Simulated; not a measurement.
# A CdSe/CdS heterostructure: alignment and tunnelling, part 3 of 5

Is the second crystal in CdSe/CdS a barrier for electrons, for holes, or both? The lead is CdSe zinc blende(001) and the layer set into it CdS zinc blende(001), on a common net of side 4.2 Å (-4.2 % and +0.0 % against typed lattice constants near PBE's). Layer spacings come from each crystal relaxed along the normal on that net, and the joins take bond lengths estimated from both crystals. The first steps treat the bulk crystals alone. PBEsol has lattice constants of its own, so the true strain differs. A measured valence offset exists (0.42 eV, CdSe higher) and is compared at the end.

PBEsol DFT, plane waves, PAW files (the session's first sound run).

So far, slowest decay in the lead, at its filling level (Å⁻¹): step 6 (transmission through the layer, stack CdSe 12 / CdS 2 …) 0.0483.

## (7) Transmission through the layer, stack CdSe 12 / CdS 4, barrier thickness 5.85 Å

Level of this step: PBEsol DFT, plane waves, PAW files; ballistic transmission by layer matching, the first crystal as both leads.

System of this step: CdSe (12) / CdS (4). The cell holds 16 atoms: 6 Se, 8 Cd and 2 S. Cell: a = 4.200 Å, b = 4.200 Å, c = 24.485 Å, α = 90.0°, β = 90.0°, γ = 90.0°. Regions: 0: CdSe, 12 atoms (6 Se and 6 Cd); 1: CdS, 4 atoms (2 S and 2 Cd). The structure's axis is c.

A thicker layer on the same net, with the same lead.

Contents of input.yaml:

```yaml
crystal:
  lattice:
    - [4.2, 0.0, 0.0]
    - [0.0, 4.2, 0.0]
    - [0.0, 0.0, 24.4847528002]
  atoms:
    - { symbol: Se, position: [0.5, 0.0, 0.0] }
    - { symbol: Cd, position: [0.5, 0.5, 0.064131066] }
    - { symbol: Se, position: [0.0, 0.5, 0.128262132] }
    - { symbol: Cd, position: [0.0, 0.0, 0.192393198] }
    - { symbol: Se, position: [0.5, 0.0, 0.256524264] }
    - { symbol: Cd, position: [0.5, 0.5, 0.32065533] }
    - { symbol: Se, position: [0.0, 0.5, 0.384786396] }
    - { symbol: Cd, position: [0.0, 0.0, 0.448917462] }
    - { symbol: Se, position: [0.5, 0.0, 0.513048528] }
    - { symbol: Cd, position: [0.5, 0.5, 0.577179594] }
    - { symbol: Se, position: [0.0, 0.5, 0.64131066] }
    - { symbol: Cd, position: [0.0, 0.0, 0.705441726] }
    - { symbol: S, position: [0.5, 0.0, 0.7609369757] }
    - { symbol: Cd, position: [0.5, 0.5, 0.818592047] }
    - { symbol: S, position: [0.0, 0.5, 0.8762471183] }
    - { symbol: Cd, position: [0.0, 0.0, 0.9339021896] }
kpoints:
  mp_grid: { grid: [6, 6, 1] }
scf:
  occupations: { method: fermi_dirac, width: 0.02585 }
  max_iter: 120
hamiltonian:
  xc: pbesol
output:
  eigenvalues: true
  transmission:
    leads: [[5, 7]]
    kpoints: [[0.0, 0.0]]
    e_range: [-1.72, 2.18]
    de: 0.05
  write_potential: true
  write_density: true
  volumetric_format: npy
  elf: true
```

Command:

```console
$ dft run input.yaml --threads 4 --pin off --max-ram 16384MiB --backend cpu --events-out ev --progress --plain --runs-dir out
```

Numbers of over 12 decimals in the logs are rounded to 6 here.

Output:

```text
[...]
Crystal: 16 atoms, lattice volume = 431.911 Å³
Basis set: ecut = 420 eV, 8357 PW (Γ)
Bands: 161, of which v1, the nominal top of the filled ones, is band 134 counted from 1 (133 counted from 0)
Symmetry: 4 space group operations
[...]
k-points: 16 of 36
[...]
SCF iter   1: F=—  HF=-99796.835472 eV  |F-HF|=—  |Δ(HF+E_count)|=         —  Δρ=4.53e-3  dr2=1.17e-1  ethr=1.77e-3  ⟨swp⟩=5.9  Hψ=8982  notcnv=0  defer=24
[...]
SCF iter   8: F=-99796.803969 eV  HF=-99796.803969 eV  |F-HF|=2.38e-8  |Δ(HF+E_count)|=   4.30e-7  Δρ=2.11e-6  dr2=1.96e-8  ethr=3.73e-11  ⟨swp⟩=8.9  Hψ=9787  notcnv=0
SCF 1 converged in 8 iterations: F = -99796.803969 eV  dr2 = 1.96e-8
[...]
transmission: 4 of 31 steps passed
transmission: 12 of 31 steps passed
[...]
transmission: 31 of 31 steps passed
SCF converged after 8 iterations
Free energy (F): -99796.803969 eV
[...]
Internal energy: -99796.803966 eV  (E = F + TS)
E sigma→0 (E₀):  -99796.803968 eV
Entropy (-TS):   -0.000003 eV (-0.000 meV/atom)
Fermi energy:    7.747053 eV
[...]
--- Band table (eV; the first three rows and the last of 16) ---
  k-point 0: bands = [... 130 lower, 7.1981, 7.2947, 7.4807, 7.4826, 7.9901, 9.2916, 9.3075, 10.4561, ... 23 higher]
  k-point 1: bands = [... 130 lower, 7.0396, 7.1033, 7.1837, 7.4211, 9.1409, 9.5377, 9.5499, 10.6202, ... 23 higher]
  k-point 2: bands = [... 130 lower, 6.6998, 6.9352, 7.0880, 7.2084, 9.8551, 9.9006, 10.1557, 10.1656, ... 23 higher]
  k-point 15: bands = [... 130 lower, 5.4188, 5.4241, 5.4956, 5.5031, 10.4134, 10.4171, 11.0474, 11.0614, ... 23 higher]
--- Transmission ---
  basis      : 149 plane waves across, 31 finite elements along
  points     : 1, as listed
[...]
channels       : 0.000000e0 a spin
[...]
slowest decay  : 0.0485 /Å at (0.0000, 0.0000)
  junction   : crystal 0 to crystal 0, 10.90 to 32.25 Å
    transmission   : 0.000000e0 a spin
[...]
```

It took 37 s on 4 threads of Arm Neoverse V2, shared host; peak memory 2 GiB.

Numbers from this step:

```yaml
free_energy: -99796.8040 eV
fermi_energy: 7.747 eV
potential_step_in_the_lower_lead: 2.2 meV
```

One spin. Table of transmission, mean over the listed wavevectors by energy, zero at the Fermi level:

| energy (eV) | transmission, mean over the listed wavevectors |
| --- | --- |
| -1.620 | 2.73 |
| -1.420 | 2.40 |
| -1.220 | 2.14 |
| -1.020 | 1.94 |
| -0.820 | 1.77 |
| -0.620 | 1.59 |
| -0.420 | 1.14 |
| -0.220 | 0.0507 |
| -0.020 | 0 |
| 0.180 | 0 |
| 0.380 | 0.993 |
| 0.580 | 0.994 |
| 0.780 | 0.995 |
| 0.980 | 0.996 |
| 1.180 | 0.997 |
| 1.380 | 0.998 |
| 1.580 | 0.999 |
| 1.780 | 1.000 |
| 1.980 | 1.000 |

Electrostatic potential energy in the ca plane at fractional y = 0.000, with atoms of Se and Cd and S within 0.2 Å of it. With pseudopotentials it is smooth inside the atoms' cores, unlike the true potential.

Ten even steps from '0' (-24 eV) to '9' (13 eV), each cell a mean:
```
99997310137999999999973101379999999984100258
99998532358999999999986323589999999986322478
99999876777678999999998766777899999998766777
99999998864335899999999988521379999999988853
99999999844653699999999997200048999999999635
99999999845763699999999997100038999999999636
99999999853543799999999998400169999999999744
99999988875447999999999888754689999999888864
99998744578889999999987544688999999998544688
99997411247999999999984211379999999985211368
99996200037999999999973000269999999984100258
```
Columns run along c (16.0 Å, from fractional 0.35 to 1.00 of the cell; values clipped at the 3rd and 97th percentile), rows up along a (4.2 Å). Atoms in or near the plane, at fractional coordinates: Cd at (0.45, 0.00), Se at (0.51, 0.50), Cd at (0.71, 0.00), S at (0.76, 0.50), Cd at (0.93, 0.00).

Valence density in the ca plane at fractional y = 0.000, with atoms of Se and Cd and S within 0.2 Å of it. It is the smooth field of the valence electrons, not physical close to the nuclei.

Values in e/Å³, 6 rows by 16 columns, each cell a mean:
```
 0  0  0  0  7  3  0  0  0  0  4  7  0  0  0  0
 1  0  0  0  0  0  1  0  0  0  0  0  1  0  0  0
11  0  0  0  0  1 15  1  0  0  0  0 14  2  0  0
 6  0  0  0  0  1  8  0  0  0  0  0  8  2  0  0
 0  0  0  0  1  1  0  0  0  0  1  1  0  0  0  0
 0  0  0  0 11  5  0  0  0  0  6 11  0  0  0  0
```
Columns run along c (16.0 Å, from fractional 0.00 to 0.65 of the cell), rows up along a (4.2 Å). Atoms in or near the plane, at fractional coordinates: Se at (0.00, 0.50), Cd at (0.19, 0.00), Se at (0.26, 0.50), Cd at (0.45, 0.00), Se at (0.51, 0.50).

ELF in the ca plane at fractional y = 0.000, with atoms of Se and Cd and S within 0.2 Å of it. It is the smooth field of the valence electrons, not physical close to the nuclei.

Values, 6 rows by 16 columns, each cell a mean:
```
0.26 0.05 0.03 0.15 0.51 0.36 0.28 0.10 0.02 0.09 0.38 0.49 0.26 0.17 0.02 0.06
0.71 0.28 0.02 0.08 0.20 0.44 0.73 0.46 0.04 0.05 0.18 0.31 0.71 0.61 0.11 0.03
0.54 0.49 0.03 0.02 0.18 0.71 0.43 0.67 0.10 0.01 0.08 0.60 0.47 0.69 0.25 0.01
0.63 0.46 0.03 0.03 0.17 0.69 0.57 0.64 0.08 0.02 0.09 0.55 0.60 0.70 0.22 0.02
0.63 0.20 0.02 0.11 0.27 0.34 0.65 0.35 0.03 0.07 0.23 0.28 0.60 0.50 0.07 0.04
0.14 0.02 0.03 0.16 0.61 0.42 0.17 0.05 0.02 0.10 0.44 0.59 0.19 0.09 0.01 0.06
```
Columns run along c (16.0 Å, from fractional 0.00 to 0.65 of the cell), rows up along a (4.2 Å). Atoms in or near the plane, at fractional coordinates: Se at (0.00, 0.50), Cd at (0.19, 0.00), Se at (0.26, 0.50), Cd at (0.45, 0.00), Se at (0.51, 0.50).

At the listed wavevectors the lead's channels close after -0.22 eV and open again at +0.28 eV (grid energies). At +0.48 eV, 0.2 eV over the upper of these grid energies, the mean transmission is 0.99, and at -0.42 eV it is 1.1. In the worse lead the potential repeats within 2.2 meV, which the program lets pass.

## (8) T(E) of the stack, stack CdSe 12 / CdS 6, barrier thickness 8.68 Å

System of this step: CdSe (12) / CdS (6). The cell holds 18 atoms: 6 Se, 9 Cd and 3 S. Its edges and angles: a = 4.200 Å, b = 4.200 Å, c = 27.469 Å, α = 85.6°, β = 85.6°, γ = 90.0°. Regions: 0: CdSe, 12 atoms (6 Se and 6 Cd); 1: CdS, 6 atoms (3 S and 3 Cd). The structure's axis is c.

A thicker layer on the same net, with the same lead.

Contents of input.yaml:

```yaml
crystal:
  lattice:
    - [4.2, 0.0, 0.0]
    - [0.0, 4.2, 0.0]
    - [2.1, 2.1, 27.3080931364]
  atoms:
    - { symbol: Se, position: [0.5, 0.0, 0.0] }
    - { symbol: Cd, position: [0.4712496715, 0.4712496715, 0.057500657] }
    - { symbol: Se, position: [-0.057500657, 0.442499343, 0.1150013141] }
    - { symbol: Cd, position: [-0.0862509856, -0.0862509856, 0.1725019711] }
    - { symbol: Se, position: [0.3849986859, -0.1150013141, 0.2300026282] }
    - { symbol: Cd, position: [0.3562483574, 0.3562483574, 0.2875032852] }
    - { symbol: Se, position: [-0.1725019711, 0.3274980289, 0.3450039422] }
    - { symbol: Cd, position: [-0.2012522996, -0.2012522996, 0.4025045993] }
    - { symbol: Se, position: [0.2699973718, -0.2300026282, 0.4600052563] }
    - { symbol: Cd, position: [0.2412470433, 0.2412470433, 0.5175059134] }
    - { symbol: Se, position: [-0.2875032852, 0.2124967148, 0.5750065704] }
    - { symbol: Cd, position: [-0.3162536137, -0.3162536137, 0.6325072274] }
    - { symbol: S, position: [0.1588675443, -0.3411324557, 0.6822649115] }
    - { symbol: Cd, position: [0.1330204417, 0.1330204417, 0.7339591166] }
    - { symbol: S, position: [-0.3928266609, 0.1071733391, 0.7856533217] }
    - { symbol: Cd, position: [-0.4186737634, -0.4186737634, 0.8373475269] }
    - { symbol: S, position: [0.055479134, -0.444520866, 0.889041732] }
    - { symbol: Cd, position: [0.0296320315, 0.0296320315, 0.9407359371] }
kpoints:
  mp_grid: { grid: [6, 6, 1] }
scf:
  occupations: { method: fermi_dirac, width: 0.02585 }
  max_iter: 120
hamiltonian:
  xc: pbesol
output:
  eigenvalues: true
  transmission:
    leads: [[5, 7]]
    kpoints: [[0.0, 0.0]]
    e_range: [-1.72, 2.18]
    de: 0.05
  write_potential: true
  write_density: true
  volumetric_format: npy
```

Output:

```text
[...]
Crystal: 18 atoms, lattice volume = 481.715 Å³
Basis set: ecut = 420 eV, 9295 PW (Γ)
Bands: 177, of which v1, the nominal top of the filled ones, is band 147 counted from 1 (146 counted from 0)
Symmetry: 1 space group operations
k-points: 20 of 36 (time reversal used)
[...]
k-point 19: bands = [... 143 lower, 5.3689, 5.3863, 5.4470, 5.4691, 10.3646, 10.5223, 10.6043, 10.9551, ... 26 higher]
--- Transmission ---
  basis      : 149 plane waves across, 34 finite elements along
  points     : 1, as listed
[...]
channels       : 0.000000e0 a spin
[...]
slowest decay  : 0.0485 /Å at (0.0000, 0.0000)
  junction   : crystal 0 to crystal 0, 10.90 to 35.07 Å
    transmission   : 0.000000e0 a spin
[...]
[key lines of the parts left out:]
SCF converged after 8 iterations
Free energy (F): -108867.021948 eV
Fermi energy:    7.714558 eV
```

The job ended after 57 s (4 threads; peak memory 2.5 GiB; 3.7 min of CPU time).

At the listed wavevectors the lead's channels close after -0.22 eV and open again at +0.28 eV (grid energies). At +0.48 eV, 0.2 eV over the upper of these grid energies, the mean transmission is 0.98, and at -0.42 eV it is 0.63. In the worse lead the potential repeats within 2 meV, which the program lets pass.

## (9) T(E) of the stack, stack CdSe 12 / CdS 8, barrier thickness 11.5 Å

System of this step: CdSe (12) / CdS (8). The cell holds 20 atoms: 6 Se, 10 Cd and 4 S. Its edges and angles: a = 4.200 Å, b = 4.200 Å, c = 30.131 Å, α = 90.0°, β = 90.0°, γ = 90.0°. Regions: 0: CdSe, 12 atoms (6 Se and 6 Cd); 1: CdS, 8 atoms (4 S and 4 Cd). The structure's axis is c.

A thicker layer on the same net, with the same lead.

Contents of input.yaml:

```yaml
crystal:
  lattice:
    - [4.2, 0.0, 0.0]
    - [0.0, 4.2, 0.0]
    - [0.0, 0.0, 30.1314334727]
  atoms:
    - { symbol: Se, position: [0.5, 0.0, 0.0] }
    - { symbol: Cd, position: [0.5, 0.5, 0.0521127977] }
    - { symbol: Se, position: [0.0, 0.5, 0.1042255955] }
    - { symbol: Cd, position: [0.0, 0.0, 0.1563383932] }
    - { symbol: Se, position: [0.5, 0.0, 0.2084511909] }
    - { symbol: Cd, position: [0.5, 0.5, 0.2605639886] }
    - { symbol: Se, position: [0.0, 0.5, 0.3126767864] }
    - { symbol: Cd, position: [0.0, 0.0, 0.3647895841] }
    - { symbol: Se, position: [0.5, 0.0, 0.4169023818] }
    - { symbol: Cd, position: [0.5, 0.5, 0.4690151796] }
    - { symbol: Se, position: [0.0, 0.5, 0.5211279773] }
    - { symbol: Cd, position: [0.0, 0.0, 0.573240775] }
    - { symbol: S, position: [0.5, 0.0, 0.6183361228] }
    - { symbol: Cd, position: [0.5, 0.5, 0.6651865379] }
    - { symbol: S, position: [0.0, 0.5, 0.7120369531] }
    - { symbol: Cd, position: [0.0, 0.0, 0.7588873683] }
    - { symbol: S, position: [0.5, 0.0, 0.8057377835] }
    - { symbol: Cd, position: [0.5, 0.5, 0.8525881986] }
    - { symbol: S, position: [0.0, 0.5, 0.8994386138] }
    - { symbol: Cd, position: [0.0, 0.0, 0.946289029] }
kpoints:
  mp_grid: { grid: [6, 6, 1] }
scf:
  occupations: { method: fermi_dirac, width: 0.02585 }
  max_iter: 120
hamiltonian:
  xc: pbesol
output:
  eigenvalues: true
  dos: { projected: true, e_range: [-5, 7], de: 0.05 }
  transmission:
    leads: [[5, 7]]
    kpoints: [[0.0, 0.0]]
    e_range: [-1.72, 2.18]
    de: 0.05
  write_potential: true
  write_density: true
  volumetric_format: npy
checkpoint:
  write: b8.run
  compress: false
  write_wavefunctions: false
```

Output:

```text
[...]
Crystal: 20 atoms, lattice volume = 531.518 Å³
Basis set: ecut = 420 eV, 10273 PW (Γ)
Bands: 192, of which v1, the nominal top of the filled ones, is band 160 counted from 1 (159 counted from 0)
Symmetry: 4 space group operations
[...]
k-points: 16 of 36
[...]
k-point 15: bands = [... 156 lower, 5.3527, 5.3606, 5.4307, 5.4394, 10.3660, 10.3701, 10.8116, 10.8186, ... 28 higher]
--- Transmission ---
  basis      : 149 plane waves across, 38 finite elements along
  points     : 1, as listed
[...]
channels       : 0.000000e0 a spin
[...]
slowest decay  : 0.0485 /Å at (0.0000, 0.0000)
  junction   : crystal 0 to crystal 0, 10.90 to 37.90 Å
    transmission   : 0.000000e0 a spin
[...]
[key lines of the parts left out:]
SCF converged after 8 iterations
Free energy (F): -117937.239873 eV
Fermi energy:    7.689710 eV
```

Wall time 54 s (4 threads); peak memory 2.7 GiB.

At the listed wavevectors the lead's channels close after -0.22 eV and open again at +0.28 eV (grid energies). At +0.48 eV, 0.2 eV over the upper of these grid energies, the mean transmission is 0.97, and at -0.42 eV it is 0.37. In the worse lead the potential repeats within 1.8 meV, which the program lets pass.

## (10) Side by side

Times are for 4 threads of Arm Neoverse V2, shared host. Results by setting:

| no. | barrier thickness (Å) | potential step in the lower lead (meV) | time | memory (GiB) |
| --- | --- | --- | --- | --- |
| 1 | 3.03 | 2.1 | 35 s | 1.7 |
| 2 | 5.85 | 2.2 | 37 s | 2.0 |
| 3 | 8.68 | 2 | 57 s | 2.5 |
| 4 | 11.5 | 1.8 | 54 s | 2.7 |

The runs together. The transmission, mean over the listed wavevectors by energy, zero at the Fermi level:

| energy (eV) | 3.03 | 5.85 | 8.68 | 11.5 |
| --- | --- | --- | --- | --- |
| -1.620 | 2.05 | 2.73 | 2.21 | 2.34 |
| -1.420 | 2.22 | 2.40 | 2.83 | 2.12 |
| -1.320 | 2.27 | 2.26 | 2.98 | 2.25 |
| -1.220 | 2.32 | 2.14 | 2.83 | 2.55 |
| -1.070 | 2.37 | 1.99 | 2.24 | 2.94 |
| -1.020 | 2.38 | 1.94 | 2.04 | 2.70 |
| -0.820 | 2.41 | 1.77 | 1.48 | 1.35 |
| -0.770 | 2.41 | 1.73 | 1.38 | 1.20 |
| -0.620 | 2.39 | 1.59 | 1.17 | 0.953 |
| -0.420 | 2.17 | 1.14 | 0.628 | 0.372 |
| -0.220 | 0.251 | 0.0507 | 0.00934 | 0.00158 |
| -0.020 | 0 | 0 | 0 | 0 |
| 0.180 | 0 | 0 | 0 | 0 |
| 0.380 | 0.999 | 0.993 | 0.982 | 0.967 |
| 0.580 | 0.999 | 0.994 | 0.986 | 0.979 |
| 0.780 | 0.999 | 0.995 | 0.990 | 0.988 |
| 0.980 | 0.999 | 0.996 | 0.994 | 0.994 |
| 1.180 | 1.000 | 0.997 | 0.996 | 0.998 |
| 1.380 | 1.000 | 0.998 | 0.998 | 0.999 |
| 1.580 | 1.000 | 0.999 | 0.999 | 1.000 |
| 1.780 | 1.000 | 1.000 | 1.000 | 1.000 |
| 1.980 | 0.999 | 1.000 | 1.000 | 1.000 |

## (11) Band offsets

This step: Band offsets by the line-up of averaged potentials, PBEsol DFT, plane waves, PAW files.

The middles of both crystals in the thickest stack are taken as bulk-like. The averaged potential there ties each bulk run's band edges to one scale.

Contents of align.yaml:

```yaml
offset:
  left: { bulk: { run: CdSe.run }, window: [5.425, 11.636], period: 3.1405 }
  right: { bulk: { run: CdS.run }, window: [21.759, 25.592], period: 2.8233 }
  interface: { run: b8.run, axis: 3 }
```

Command:

```console
$ dft align-bands align.yaml -- --threads 4 --pin off
```

Output:

```text
valence offset -0.406 eV, conduction offset +0.057 eV (right less left)
  left: levels by pbesol on the potential of pbesol; from 5.42 to 11.64 Å its average varies by 0.0017 eV and climbs by +0.0017; the bulk's density to 0.00 %
  right: levels by pbesol on the potential of pbesol; from 21.76 to 25.59 Å its average varies by 0.0030 eV and climbs by -0.0016; the bulk's density to 0.00 %
  line-up -0.8363 eV
```

Elapsed: 0.07 s, on 4 threads.

This step gave:

```
valence-band offset                            : -0.4055 eV
conduction-band offset                         : 0.05734 eV
line-up of the mean potentials                 : -0.8363 eV
climb of the potential across the left window  : 0.001678 eV
climb of the potential across the right window : -0.001600 eV
```

The valence offset is -0.41 eV. Inside the windows the averaged potential varies by 0.003 eV at most, within the program's limit of 0.03 eV. By hand: the valence edge lies +0.843 eV from the mean potential in the first crystal and +1.274 eV in the second, and the means differ by -0.836 eV across the join, so the offset is (+1.274) − (+0.843) + (-0.836) = -0.406 eV.

## (12) The alignment as a diagram

This step: Band alignment, PBEsol DFT, plane waves, PAW files.

No new run: the edges on one scale.

Band alignment, in eV, zero at the valence edge of the left side:

|  | conduction bottom | valence top |
| --- | --- | --- |
| CdSe (PBEsol) | 0.44 | 0.00 |
| CdS (PBEsol) | 0.49 | -0.41 |

[end of part 3 of 5]

[Logs are printed without paths, hosts, clocks, repeated set-up lines and the standing remarks that a program may print on its own settings, such as how far it seeks lower states.]

[Hosts, paths, dates, database ids (printed as entryN), source tags and the programs' standing remarks are cut or masked in the printed files.]
